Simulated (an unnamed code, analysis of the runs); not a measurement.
# Scatterers in a linear Au chain, part 4 of 4

Which defect blocks the current most, and in which spin?

unnamed code; DFT PBEsol, plane waves, PAW; relaxation of a chain's period (the session's first sound run).

So far, transmission at the energy nearest the Fermi level, one spin: step 5 (transmission between the leads, 13 atoms) 0.0110; step 8 (the open system, 15 atoms) 0.259.

**9. Transmission between the leads, 13 atoms (run 2)**

Level of this step: DFT PBEsol, plane waves, PAW; transmission of a junction in a chain (unnamed code).

System of this step: linear Au chain, one atom moved sideways, not relaxed. The cell holds 13 atoms: 13 Au. Its edges and angles: a = 7.500 Å, b = 7.500 Å, c = 32.885 Å, α = 90.0°, β = 90.0°, γ = 90.0°. Regions: held atoms, 8 atoms (8 Au); free atoms, 5 atoms (5 Au). Vacuum lies along a and b. The structure's axis is c.

The transmission is computed for this geometry in the same way.

The input, input.yaml:

```yaml
crystal:
  lattice:
    - [7.5, 0.0, 0.0]
    - [0.0, 7.5, 0.0]
    - [0.0, 0.0, 32.8848]
  atoms:
    - { symbol: Au, position: [0.5, 0.5, 0.0] }
    - { symbol: Au, position: [0.5, 0.5, 0.076923077] }
    - { symbol: Au, position: [0.5, 0.5, 0.153846154] }
    - { symbol: Au, position: [0.5, 0.5, 0.230769231] }
    - { symbol: Au, position: [0.5, 0.5, 0.307692308] }
    - { symbol: Au, position: [0.5, 0.5, 0.384615385] }
    - { symbol: Au, position: [0.606666667, 0.5, 0.461538462] }
    - { symbol: Au, position: [0.5, 0.5, 0.538461538] }
    - { symbol: Au, position: [0.5, 0.5, 0.615384615] }
    - { symbol: Au, position: [0.5, 0.5, 0.692307692] }
    - { symbol: Au, position: [0.5, 0.5, 0.769230769] }
    - { symbol: Au, position: [0.5, 0.5, 0.846153846] }
    - { symbol: Au, position: [0.5, 0.5, 0.923076923] }
kpoints:
  mp_grid: { grid: [1, 1, 4] }
scf:
  occupations: { method: fermi_dirac, width: 0.05 }
hamiltonian:
  xc: pbesol
output:
  transmission:
    e_range: [-2, 2]
    de: 0.035
    kmesh: [1, 1]
    reduced_basis: true
    leads: [[12, 0]]
  dos: { projected: true, e_range: [-4, 3] }
  write_potential: true
  write_density: true
  volumetric_format: npy
```

The run is started by

```bash
$ dft run input.yaml --threads 4 --pin off --max-ram 8192MiB --backend cpu --events-out ev --progress --plain --runs-dir out
```

Numbers of over 12 decimals in the logs are rounded to 6 here.

What it wrote:

```text
[...]
Crystal: 13 atoms, lattice volume = 1849.770 Å³
Basis set: ecut = 420 eV, 36205 PW (Γ)
Bands: 149, of which v1, the nominal top of the filled ones, is band 124 counted from 1 (123 counted from 0)
Symmetry: 4 space group operations
[...]
k-points: 3 of 4
[...]
SCF iter   1: F=—  HF=-169067.413164 eV  |F-HF|=—  |Δ(HF+E_count)|=         —  Δρ=2.17e-3  dr2=8.74e-2  ethr=1.77e-3  ⟨swp⟩=8.3  Hψ=2022  notcnv=0  defer=8
[...]
SCF iter  13: F=-169067.423490 eV  HF=-169067.423490 eV  |F-HF|=6.15e-8  |Δ(HF+E_count)|=   4.42e-9  Δρ=1.42e-6  dr2=8.50e-8  ethr=4.05e-11  ⟨swp⟩=12.3  Hψ=2002  notcnv=0
SCF 1 converged in 13 iterations: F = -169067.423490 eV  dr2 = 8.50e-8
[...]
transmission: 42 of 252 steps passed
transmission: 84 of 252 steps passed
[...]
transmission: 252 of 252 steps passed
[...]
SCF converged after 13 iterations
Free energy (F): -169067.423490 eV
[...]
Internal energy: -169067.226331 eV  (E = F + TS)
E sigma→0 (E₀):  -169067.324911 eV
Entropy (-TS):   -0.197159 eV (-15.166 meV/atom)
Fermi energy:    -3.470945 eV
[...]
--- Band table (eV) ---
  k-point 0: bands = [... 120 lower, -3.6425, -3.6162, -3.5372, -3.4950, -3.0781, -3.0155, -1.4662, -1.2589, ... 21 higher]
  k-point 1: bands = [... 120 lower, -3.6434, -3.6247, -3.5259, -3.5097, -3.3242, -2.7065, -1.8538, -0.8523, ... 21 higher]
  k-point 2: bands = [... 120 lower, -3.5918, -3.5839, -3.5363, -3.5358, -3.4857, -2.3708, -2.2343, -0.4578, ... 21 higher]
--- Transmission ---
  basis      : 497 plane waves across, 42 finite elements along
  points     : 1, standing for a mesh of 1 x 1
[...]
filled         : 25.8 meV over the level at which it is neutral
    channels       : 1.000000e0 a spin
[...]
junction   : crystal 0 to crystal 0, -0.57 to 29.79 Å
    transmission   : 9.993488e-1 a spin
[...]
conductance    : 1.6917e14 S/m² at 300 K (1.6885e14 on every other energy)
[...]
resistance     : 1.6263e-3 Ω µm² beyond half of each lead's own
```

Wall time 64 s (4 threads of Arm Neoverse V2, shared host); peak memory 3.1 GiB; 4 min of CPU time.

This step gave:

- energy at zero smearing: -169067.3249 eV
- transmission at the energy nearest the Fermi level, one spin: 0.9993
- step of the lead's Hamiltonian: 7.4 meV
- conductance of the junction: 1.228 G₀

The transmission, one spin by energy, zero at the Fermi level:

```csv
energy (eV),"transmission, one spin"
-2.00,2.51
-1.90,2.62
-1.79,2.71
-1.69,2.78
-1.58,2.82
-1.48,2.93
-1.37,3.47
-1.26,4.69
-1.23,4.63
-1.12,3.85
-1.02,3.70
-0.92,2.49
-0.81,3.00
-0.78,3.00
-0.70,2.96
-0.60,2.83
-0.49,2.66
-0.39,2.49
-0.28,2.36
-0.18,2.57
-0.07,1.71
-0.01,0.999
0.07,0.996
0.17,0.989
0.28,0.983
0.38,0.978
0.48,0.972
0.59,0.966
0.69,0.961
0.80,0.956
0.91,0.951
1.01,0.946
1.11,0.941
1.22,0.936
1.36,0.930
1.47,0.926
1.57,0.921
1.68,0.917
1.78,0.912
1.89,0.908
1.99,0.904
```

Table of open channels of the lead, one spin by energy, zero at the Fermi level:

```csv
energy (eV),"open channels of the lead, one spin"
-2.000,3
-1.895,3
-1.790,3
-1.685,3
-1.615,3
-1.510,5
-1.405,5
-1.300,5
-1.195,6
-1.090,6
-0.985,6
-0.915,4
-0.810,4
-0.705,4
-0.600,4
-0.495,4
-0.390,4
-0.285,4
-0.215,4
-0.110,3
-0.005,1
0.100,1
0.205,1
0.310,1
0.415,1
0.485,1
0.590,1
0.695,1
0.800,1
0.905,1
1.010,1
1.115,1
1.185,1
1.290,1
1.395,1
1.500,1
1.605,1
1.710,1
1.815,1
1.885,1
```

Projected DOS an atom over height of the atomic layer and energy from the Fermi level. Layers: Au Au Au Au Au Au Au Au Au Au Au Au Au (hydrogen named only where alone); broadened by a Gaussian of 0.15 eV, since few k-points sample the long cell.

Ten even steps from '_' (0.07 states/eV) to '@' (7.61 states/eV), each cell a mean:
```
__________________________
__________________________
__________________________
__________________________
__________________________
..........______..........
--------==::::::==--------
----::--====--====--::----
------::--======--::------
********##%%##%%##********
@@@@@@@@%%@@@@@@%%@@@@@@@@
%%%%%%%%####%%####%%%%%%%%
++++++++----==----++++++++
............--............
..........::::::..........
..........::::::..........
..::....::::..::::....::..
::::::----......----::::::
::::::::..______..::::::::
__________________________
__________________________
__________________________
```
Columns: height of the atomic layer (Å) from 1.3e-9 to 30.4; rows upwards: energy from the Fermi level (eV) from -3.98 to 1.47.

The conductance is 1.23 G₀, with 1 channel a spin open in the lead; the transmission at the nearest energy alone would give 0.999 G₀, so T(E) varies within the thermal window. The lead's Hamiltonian steps by 7.4 meV, which the program lets pass, though it counts in the error estimate. The largest term of the program's error estimate is 14 %.

**10. Landauer integrals**

This step: Landauer integrals over the computed T(E), interpolated linearly between its energies (analysis of the runs above).

This step gave:

| Quantity | Value |
| --- | --- |
| conductance at 300 K, interpolated from T(E) | 1.219 G₀ |
| thermopower at 300 K | 31.12 μV/K |
| Lorenz number over L0 | 1.075 |

T(E) held rigid; rough near sharp steps of T(E). Conductance at 300 K against shift of the leads' level:

```csv
shift of the leads' level (eV),conductance at 300 K (G₀)
-1.65,2.79
-1.55,2.85
-1.40,3.32
-1.30,4.32
-1.20,4.37
-1.10,3.80
-0.95,3.29
-0.85,2.93
-0.75,2.98
-0.65,2.89
-0.50,2.67
-0.40,2.51
-0.30,2.39
-0.15,1.98
-0.05,1.54
0.05,1.04
0.15,0.991
0.30,0.982
0.40,0.976
0.50,0.971
0.65,0.963
0.75,0.958
0.85,0.953
0.95,0.949
1.10,0.942
1.20,0.937
1.30,0.933
1.40,0.928
1.55,0.922
1.65,0.918
```

T(E) held rigid; rough near sharp steps of T(E). Thermopower at 300 K against shift of the leads' level:

```csv
shift of the leads' level (eV),thermopower at 300 K (μV/K)
-1.65,-1.35
-1.55,-2.57
-1.45,-9.63
-1.40,-17.0
-1.30,-11.8
-1.20,7.44
-1.10,7.56
-1.05,3.54
-0.95,16.3
-0.85,-1.21
-0.75,0.799
-0.65,3.06
-0.60,3.68
-0.50,4.37
-0.40,4.27
-0.30,2.65
-0.20,11.6
-0.15,22.6
-0.05,24.6
0.05,14.0
0.15,1.09
0.20,0.545
0.30,0.413
0.40,0.404
0.50,0.397
0.60,0.389
0.65,0.386
0.75,0.378
0.85,0.371
0.95,0.364
1.05,0.358
1.10,0.355
1.20,0.349
1.30,0.345
1.40,0.341
1.45,0.339
1.55,0.337
1.65,0.335
```

The two levels move by half the bias each and T(E) is held rigid. The current from the zero-bias T(E) by bias:

```csv
bias (V),current from the zero-bias T(E) (μA)
0.000,0
0.100,9.65
0.200,19.9
0.300,30.9
0.400,43.1
0.500,56.0
0.600,69.0
0.700,82.1
0.800,95.5
0.900,109
1.000,123
1.100,137
1.200,152
1.300,167
1.400,182
1.500,197
1.600,212
1.700,227
1.800,242
1.900,258
2.000,275
```

The thermopower is 31.1 μV/K. The Lorenz ratio is 1.07, where the Wiedemann-Franz law gives 1. Moving the level by up to 0.1 eV either way gives 3.7 to 31 μV/K.

**11. Outcome**

- conductance of the perfect wire: 1.85 G₀
- conductance, two Au replaced by Na, 2 periods apart: 0.0110 G₀
- thermopower, two Au replaced by Na, 2 periods apart: 9.17 μV/K
- conductance, CC set into the chain: 0.848 G₀
- conductance, one atom moved sideways, not relaxed: 1.23 G₀
- thermopower, one atom moved sideways, not relaxed: 31.1 μV/K

**Reading.** The lowest conductance comes with two Au replaced by Na, 2 periods apart (0.0110 G₀) and the highest with one atom moved sideways, not relaxed (1.23 G₀). With two Au replaced by Na, 2 periods apart, 1 % of the conductance of that run's own lead (1.93 G₀) is left, so it blocks most of the current. With CC set into the chain, 45 % of the conductance of that run's own lead (1.89 G₀) is left. A plain interpolation of the computed T(E) gives 0.701 G₀ for that run; the program's 0.848 G₀ comes from its own average, which also places band edges between the computed energies. With one atom moved sideways, not relaxed, 73 % of the conductance of that run's own lead (1.69 G₀) is left, but 66 % of the perfect wire's own run (1.85 G₀): the two leads differ, so the share is not well defined. Transport is coherent and elastic here: the atoms are frozen, so scattering by vibrations plays no part. Spin-orbit coupling is left out, which matters for the bands of heavy atoms. In 1 run the program finds the step of the lead's Hamiltonian too large, so longer leads may change the transmission. One term of the program's error estimate for a conductance, of a junction or of the perfect wire, reaches 37 % in this session. A cell with an odd number of electrons ran without spin; a level of the scatterer near the Fermi level could split if spin were allowed. Conductances of a perfect chain off the multiples of half a G0 come from band edges within the thermal window; the square box also splits pairs of bands that an isolated chain keeps degenerate, which moves such edges. The lead's cell of one atom keeps the chain straight and evenly spaced; a zigzag or dimerised form may lie lower.

[Logs are printed without paths, hosts, clocks, repeated set-up lines and the standing remarks that a program may print on its own settings, such as how far it seeks lower states.]

[Hosts, paths, dates, database ids (printed as entryN), source tags and the programs' standing remarks are cut or masked in the printed files.]
